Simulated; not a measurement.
**Ag-W stack of (100) layers: phonons along a line and the smearing**

Wanted: frequencies of Ag-W stack of (100) layers solved wavevector by wavevector at several smearings. The first relaxation steps of the session are not shown, so no cell shown is the starting entry, unless a step says so.

Program: an electronic-structure code. Level of theory: DFT PBE, scalar-relativistic, plane waves, PAW; PAW set soft_1. Results are calculated unless marked as measured.

**1. The cell after earlier relaxation steps**

The cell holds 2 atoms: 1 Ag and 1 W. Its edges and angles: a = 2.644 Å, b = 2.644 Å, c = 27.781 Å, α = 90.0°, β = 90.0°, γ = 90.0°. Vacuum lies along c.

**2. Tight relaxation**

Phonons are second derivatives about the minimum, so the remaining forces must be small: the thresholds are tightened. Earlier relaxation steps are not shown.

input.yaml

```yaml
crystal:
  lattice:
    - [2.6437829209, 0.0, 0.0]
    - [0.0, 2.6437829209, 0.0]
    - [0.0, 0.0, 27.7813519091]
  atoms:
    - { symbol: Ag, position: [0.0, 0.0, 0.1930644004] }
    - { symbol: W, position: [0.5, 0.5, 0.2745399135] }
  periodic: [true, true, false]
kpoints:
  mp_grid: { grid: [12, 12, 1] }
hamiltonian:
  xc: pbe
  pseudopotentials: { kind: paw, paw: { folder: soft_1 } }
scf:
  occupations: { method: methfessel_paxton, width: 0.2 }
output:
  forces: true
  stress: true
  eigenvalues: true
  write_density: true
  write_potential: true
  elf: true
  volumetric_format: npy
relax:
  adjacent_minimum: "off"
  f_tol: 0.001
  max_steps: 60
  cell: { stress_2d_tol: 0.002 }
```

Launch:

```console
dft run input.yaml --threads 4 --pin off --max-ram 12288MiB --backend cpu --events-out ev --progress --plain --runs-dir out
```

Numbers of over 12 decimals in the logs are rounded to 6 here.

Log:

```text
[the first part of the log is left out]
  E_xc         = -424.424444
  E_vxc        = -429.555179  (∫ρ·V_xc dr)
  E_paw        = -12533.180469  (= ΣΔE_a)
  E_vpaw       = -662.545428  (= ΣTr[D̂ρ^β])
  E_aug_tail   = 0.000535  (compensation charges beyond the density's cutoff)
  E_ewald      = 35388.814957
  E_smearing   = 0.004914  (= −TS)
  E_closure    = 0.000000  (closes the sum)
  Σ components = -17973.566616   (vs F -17973.566616, Δ=0.00e0)
--- Forces (eV/Å), atoms counted from 1 ---
  atom   1  Ag    -0.00000000    -0.00000000    -0.00005026
  atom   2  W      0.00000000     0.00000000     0.00005027
  max |Σ_I F_I| component: 7.82e-9 eV/Å
--- 2D stress c σ (N/m, compression-positive) ---
       -0.000190      -0.000000       0.000000
       -0.000000      -0.000190       0.000000
        0.000000       0.000000      -0.000000
  P = ½ c Tr σ = -0.0002 N/m
--- Band table (eV; the first three rows and the last of 28) ---
  k-point 0: bands = ["-96.7232", "-78.6344", "-60.1930", "-60.0729", "-60.0729", "-42.9482", "-42.1931", "-42.1931", "-12.2246", "-11.0643", "-11.0607", "-8.3384", "-8.3032", "-8.3032", "-8.2233", "-7.5429", "-5.7255", "-4.2921", "-1.8026", "-1.8026", "-0.7346"]
  k-point 1: bands = ["-96.7218", "-78.6282", "-60.1914", "-60.0892", "-60.0715", "-42.9388", "-42.2824", "-42.1857", "-12.0182", "-11.0169", "-10.8609", "-8.5291", "-8.2902", "-8.1931", "-8.0459", "-7.6307", "-5.5666", "-4.4131", "-1.7869 (-1.7869°)", "-1.7630", "-0.5650"]
  k-point 2: bands = ["-96.7179", "-78.6109", "-60.1872", "-60.1338", "-60.0680", "-42.9130", "-42.5213", "-42.1654", "-11.5016", "-10.8788", "-10.3133", "-8.9086", "-8.2554", "-8.1052", "-7.8624", "-7.3074", "-5.3505", "-4.5889", "-1.6551 (-1.6551°)", "-1.5301", "-0.8038"]
  k-point 27: bands = ["-96.6812", "-78.4476", "-60.2890", "-60.2890", "-60.1476", "-43.2689", "-43.2689", "-42.6725", "-11.1252", "-10.0617", "-10.0617", "-9.9819", "-7.6794", "-6.6037", "-5.7469", "-5.7469", "-2.8788", "0.6886", "0.6886", "2.9408", "4.3058"]
  ° read free of the cell's end (the report's vacuum.weakly_bound_levels)
--- Relaxed structure (5 steps of the walk, 5 accepted, 1 SCFs on fresh bases) ---
  F+E_penalty+E_count = -17973.56661568 eV   max|allowed force component| = 5.026e-5 eV/Å   (the final SCF, on the basis selected at the relaxed cell)
  cell:  # Å, volume = 193.0891 Å³
    - [2.636344, 0.0, 0]
    - [0.0, 2.636344, 0.0]
    - [0, 0.0, 27.7813519091]
  atoms:
    - { symbol: Ag, position: [0, 0.0, 0.192827] }
    - { symbol: W, position: [0.500000, 0.500000, 0.274777] }
```

The job ended after 20 s (4 threads of Intel Xeon Platinum 8375C at 2.90GHz (Ice Lake), shared host; peak memory 0.58 GiB; 72 s of CPU time).

Step by step:

```csv
step,energy less that of the first step (eV),largest force component (eV/Å),volume (Å³)
1,0.0000,0.0230,194.18
2,-0.0008,0.0233,193.02
3,-0.0009,0.0111,193.00
4,-0.0009,0.0000,193.09
5,-0.0009,0.0000,193.09
6,-0.0007,0.0001,193.09
```

The log counts 1 steps on a newly chosen plane-wave basis, not all of them marked here; energy and pressure can jump at such steps.

```csv
cell as run,before,after,change
a (Å),2.644,2.636,-0.3 %
b (Å),2.644,2.636,-0.3 %
```

The relaxed structure:

```cif
data_structure
_symmetry_space_group_name_H-M 'P 1'
_symmetry_Int_Tables_number 1
_cell_length_a 2.6363
_cell_length_b 2.6363
_cell_length_c 27.7814
_cell_angle_alpha 90.000
_cell_angle_beta 90.000
_cell_angle_gamma 90.000
_cell_volume 193.09
loop_
_atom_site_label
_atom_site_type_symbol
_atom_site_fract_x
_atom_site_fract_y
_atom_site_fract_z
_atom_site_occupancy
Ag1 Ag 0.00000 0.00000 0.19283 1
W2 W 0.50000 0.50000 0.27478 1
```

Numbers from this step:

| Quantity | Value |
| --- | --- |
| metallic on mesh | yes |
| gap on the k-mesh | 0 eV |

ELF in the ca plane at fractional y = 0.000, with atoms of Ag within 0.2 Å of it. It is the smooth field of the valence electrons, not physical close to the nuclei.

Ten even steps from '0' (0.00) to '9' (0.77), each cell a mean:
```
00000000001246886323555665321000000000000000
00000000001234664334445565321000000000000000
00000000001123332244545665421000000000000000
00000000001222222345555666421000000000000000
00000000001222322345545665421000000000000000
00000000001224553234445565421000000000000000
00000000001235775324555665321000000000000000
00000000001246996423566665321000000000000000
```
Columns run along c (16.0 Å, from fractional 0.00 to 0.58 of the cell), rows up along a (2.6 Å). Atoms in or near the plane, at fractional coordinates: Ag at (0.19, 0.00).

Electrostatic potential energy in the ca plane at fractional y = 0.000, with atoms of Ag within 0.2 Å of it. With pseudopotentials it is smooth inside the atoms' cores, unlike the true potential.

Ten even steps from '0' (-30 eV) to '9' (1 eV), each cell a mean:
```
99999999999830220388888999999999999999999999
99999999999861001688878899999999999999999999
99999999999885335787767899999999999999999999
99999999999988778887667889999999999999999999
99999999999987557887667899999999999999999999
99999999999872002788777899999999999999999999
99999999999840000488888999999999999999999999
99999999999720450378889999999999999999999999
```
Columns run along c (16.0 Å, from fractional 0.00 to 0.58 of the cell; values clipped at the 3rd and 97th percentile), rows up along a (2.6 Å). Atoms in or near the plane, at fractional coordinates: Ag at (0.19, 0.00).

Valence density in the ca plane at fractional y = 0.000, with atoms of Ag within 0.2 Å of it. It is the smooth field of the valence electrons, not physical close to the nuclei.

Values in e/Å³, 5 rows by 16 columns, each cell a mean:
```
 0  0  0  0  1 10  1  0  0  0  0  0  0  0  0  0
 0  0  0  0  0  1  0  0  0  0  0  0  0  0  0  0
 0  0  0  0  0  0  0  0  0  0  0  0  0  0  0  0
 0  0  0  0  0  3  0  0  0  0  0  0  0  0  0  0
 0  0  0  0  2 14  1  0  0  0  0  0  0  0  0  0
```
Columns run along c (16.0 Å, from fractional 0.00 to 0.58 of the cell), rows up along a (2.6 Å). Atoms in or near the plane, at fractional coordinates: Ag at (0.19, 0.00).

The relaxation ends with a largest force component of 5.0e-5 eV/Å.

**3. Wavevectors along a line: Fermi–Dirac smearing of 0.1 eV**

Each wavevector is solved by itself, so no interpolation smooths a dip of the branch.

input.yaml

```yaml
crystal:
  lattice:
    - [2.6363444867, 0.0, 0.0]
    - [0.0, 2.6363444867, 0.0]
    - [0.0, 0.0, 27.7813519091]
  atoms:
    - { symbol: Ag, position: [0.0, 0.0, 0.1928271934] }
    - { symbol: W, position: [0.5, 0.5, 0.2747771205] }
  periodic: [true, true, false]
kpoints:
  mp_grid: { grid: [20, 20, 1] }
hamiltonian:
  xc: pbe
  pseudopotentials: { kind: paw, paw: { folder: soft_1 } }
scf:
  occupations: { method: fermi_dirac, width: 0.1 }
output:
  eigenvalues: true
phonons:
  method: dfpt
  qpoints: [[0, 0, 0], [0.0, 0.25, 0.0], [0.0, 0.5, 0.0]]
```

Log:

```text
[...]
Crystal: 2 atoms, lattice volume = 193.089 Å³
Basis set: ecut = 420 eV, 3785 PW (Γ), exchange–correlation on 36×36×384 points (8 copies of the dense FFT grid, shifted against one another)
Bands: 21, of which v1, the nominal top of the filled ones, is band 17 counted from 1 (16 counted from 0)
Symmetry: 8 space group operations
k-points: 66 of 400
[...]
SCF iter   1: F=—  HF=-17974.895344 eV  |F-HF|=—  |Δ(HF+E_count)|=         —  Δρ=3.94e-2  dr2=1.37e1  ethr=3.10e-3  ⟨swp⟩=13.5  Hψ=11874  notcnv=0
[...]
SCF iter  13: F=-17973.615054 eV  HF=-17973.615054 eV  |F-HF|=7.64e-11  |Δ(HF+E_count)|=  2.98e-10  Δρ=2.74e-8  dr2=2.76e-12  ethr=1.00e-12  ⟨swp⟩=13.9  Hψ=10656  notcnv=0
SCF 1 converged in 13 iterations: F = -17973.615054 eV  dr2 = 2.76e-12
[...]
NSCF: frozen V_eff on 66 k-points
WARN: eigensolver did not converge (k=0): 1 band(s) unlocked after 2 eigensolves, warm-restarted (20 sweeps on the last) at ethr=1.40e-12 eV (storage-precision floor; scheduled 1.00e-12 eV) (lowest unlocked band 20, counted from 0; max residual 4.43e-5 eV among the unlocked bands, 4.43e-5 eV over every band; other slots of this pass that fall short are told together in one closing line; warning suppressed until the next SCF loop or pass starts)
WARN: eigensolver did not converge in 11 slots of this pass, the one above among them; of largest residual over every band (k=56): 1 band(s) unlocked (lowest unlocked band 20, counted from 0; max residual 2.08e-3 eV among the unlocked bands, 2.08e-3 eV over every band); of lowest unlocked band (k=0): band 20
[...]
DFPT response loops at q = (0, 0, 0) (fractional): preconditioner auto → none (partly filled bands, converged f_vac=0.760); β = 0.50; Broyden in place of MSR1
[...]
SCF converged after 13 iterations
Free energy (F): -17973.615054 eV
[...]
Internal energy: -17973.559854 eV  (E = F + TS)
E sigma→0 (E₀):  -17973.587454 eV
Entropy (-TS):   -0.055200 eV (-27.600 meV/atom)
Fermi energy:    -4.765826 eV
[...]
--- Band table (eV; the first three rows and the last of 66) ---
  k-point 0: bands = [... 13 lower, -8.3254, -8.2603, -7.6313, -5.7633, -4.3278, -1.8267, -1.8267, -0.7226]
  k-point 1: bands = [... 13 lower, -8.2500, -8.2061, -7.6635, -5.7021, -4.3709, -1.8291 (-1.8291°), -1.8122, -0.6610]
  k-point 2: bands = [... 13 lower, -8.2023, -7.9413, -7.7558, -5.5473, -4.4937, -1.7915 (-1.7915°), -1.7702, -0.4828]
  k-point 65: bands = [... 13 lower, -6.6911, -5.7760, -5.7760, -2.9260, 0.6400, 0.6400, 2.9516, 4.2629]
  ° read free of the cell's end (the report's vacuum.weakly_bound_levels)
--- Phonons (Γ-DFPT): 4 representative perturbations + reference (Σ response iterations 15) ---
  ASR residual: 1.520e-3 → 0.000e0 eV/Å²; symmetrization residual: 1.051e-5 eV/Å²
  ASR residual per site (eV/Å²): 8.29e-5 1.52e-3
  Γ frequencies (cm⁻¹): 0.00 0.00 0.00 75.86 75.86 131.34
  non-analytic LO–TO correction: not included (Born effective charges unavailable; polar crystals: no LO–TO splitting at Γ)
--- Phonons (arbitrary-q DFPT): 3 explicit q-points ---
  q = [0, 0, 0] (of the zone-centre solve; hermiticity 4.87e-6, symmetrization 1.05e-11): -0.00 0.00 0.00 75.86 75.86 131.34
  q = [0, 0.25, 0] (6 solved perturbations on 220 of 400 k-point pairs; hermiticity 5.23e-6, symmetrization 2.08e-9): -44.32 40.07 50.20 94.90 140.81 173.50
[...]
sum rule: each row above includes the acoustic sum rule's correction from the zone centre's row sums; it moved no ω² by more than (1.50 cm⁻¹)²
```

It took 3 min on 4 threads; peak memory 2 GiB; 12 min of CPU time.

The column dr2 measures how far the density is from self-consistency, as an energy; F and HF (Harris–Foulkes) agree once it is small.

Each wavevector solved by linear response. Frequency against |q| along the line:

```csv
|q| along the line (Å⁻¹),mode 1 (cm⁻¹),mode 2 (cm⁻¹),mode 3 (cm⁻¹),mode 4 (cm⁻¹),mode 5 (cm⁻¹),mode 6 (cm⁻¹)
0.000,0,0,0,75.9,75.9,131
0.596,-44.3,40.1,50.2,94.9,141,174
1.192,-82.7,-24.2,80.0,92.9,138,233
```

**4. Phonons along a line: Fermi–Dirac smearing of 0.25 eV**

Each wavevector is solved by itself, so no interpolation smooths a dip of the branch.

Edit input.yaml of step 3 so:

```diff
@@ -15,3 +15,3 @@
 scf:
-  occupations: { method: fermi_dirac, width: 0.1 }
+  occupations: { method: fermi_dirac, width: 0.25 }
 output:
```

Wider smearing eases the sum over k-points of a metal but moves the result away from its zero-temperature value.

Log:

```text
band count auto-derived: 23 (N_el = 33.0; filled up to band 17; 21 by the electrons, moments and atoms)
[...]
Crystal: 2 atoms, lattice volume = 193.089 Å³
Basis set: ecut = 420 eV, 3785 PW (Γ), exchange–correlation on 36×36×384 points (8 copies of the dense FFT grid, shifted against one another)
Bands: 23, of which v1, the nominal top of the filled ones, is band 17 counted from 1 (16 counted from 0)
Symmetry: 8 space group operations
k-points: 66 of 400
[...]
SCF iter   1: F=—  HF=-17975.056590 eV  |F-HF|=—  |Δ(HF+E_count)|=         —  Δρ=4.07e-2  dr2=1.46e1  ethr=3.10e-3  ⟨swp⟩=13.2  Hψ=12596  notcnv=0
[...]
SCF iter  13: F=-17973.767624 eV  HF=-17973.767624 eV  |F-HF|=5.46e-11  |Δ(HF+E_count)|=  8.80e-10  Δρ=3.07e-8  dr2=2.55e-12  ethr=1.00e-12  ⟨swp⟩=17.6  Hψ=12588  notcnv=0
SCF 1 converged in 13 iterations: F = -17973.767624 eV  dr2 = 2.55e-12
[...]
SCF converged after 13 iterations
Free energy (F): -17973.767624 eV
[...]
Internal energy: -17973.400941 eV  (E = F + TS)
E sigma→0 (E₀):  -17973.584282 eV
Entropy (-TS):   -0.366683 eV (-183.341 meV/atom)
Fermi energy:    -4.839615 eV
[...]
--- Band table (eV; the first three rows and the last of 66) ---
  k-point 0: bands = [... 13 lower, -8.4479, -8.3580, -7.7504, -5.8648, -4.4064, -1.9477 (-1.9477°), -1.9477 (-1.9477°), -0.6679 (-0.7017°), ... 2 higher]
  k-point 1: bands = [... 13 lower, -8.3644, -8.3120, -7.7826, -5.8055, -4.4496, -1.9464 (-1.9464°), -1.9332 (-1.9332°), -0.6083 (-0.6426°), ... 2 higher]
  k-point 2: bands = [... 13 lower, -8.3109, -8.0555, -7.8748, -5.6567, -4.5715, -1.8998 (-1.8998°), -1.8912 (-1.8912°), -0.4342 (-0.4697°), ... 2 higher]
  k-point 65: bands = [... 13 lower, -6.8103, -5.8937, -5.8937, -3.0470, 0.5361, 0.5361, 2.8297, 4.1444, ... 2 higher]
  ° read free of the cell's end (the report's vacuum.weakly_bound_levels)
[...]
ASR residual: 2.913e-3 → 0.000e0 eV/Å²; symmetrization residual: 3.140e-5 eV/Å²
  ASR residual per site (eV/Å²): 1.89e-4 2.91e-3
  Γ frequencies (cm⁻¹): 0.00 0.00 0.00 75.19 75.19 131.67
[...]
--- Phonons (arbitrary-q DFPT): 3 explicit q-points ---
[...]
```

The job ended after 3.3 min (4 threads; peak memory 2.1 GiB; 13 min of CPU time).

Each wavevector solved by linear response. Table of frequency by |q| along the line:

```csv
|q| along the line (Å⁻¹),mode 1 (cm⁻¹),mode 2 (cm⁻¹),mode 3 (cm⁻¹),mode 4 (cm⁻¹),mode 5 (cm⁻¹),mode 6 (cm⁻¹)
0.000,0,0,0,75.2,75.2,132
0.596,-48.5,39.4,48.8,97.3,140,174
1.192,-76.3,-26.4,69.2,76.5,132,234
```

Against step 3 (now smearing width 0.25 eV), the free energy moves by -76.3 meV an atom.

(Continued in part 2 of 2.)

[Logs are printed without paths, hosts, clocks, repeated set-up lines and the standing remarks that a program may print on its own settings, such as how far it seeks lower states.]

[Hosts, paths, dates, database ids (printed as entryN), source tags and the programs' standing remarks are cut or masked in the printed files.]
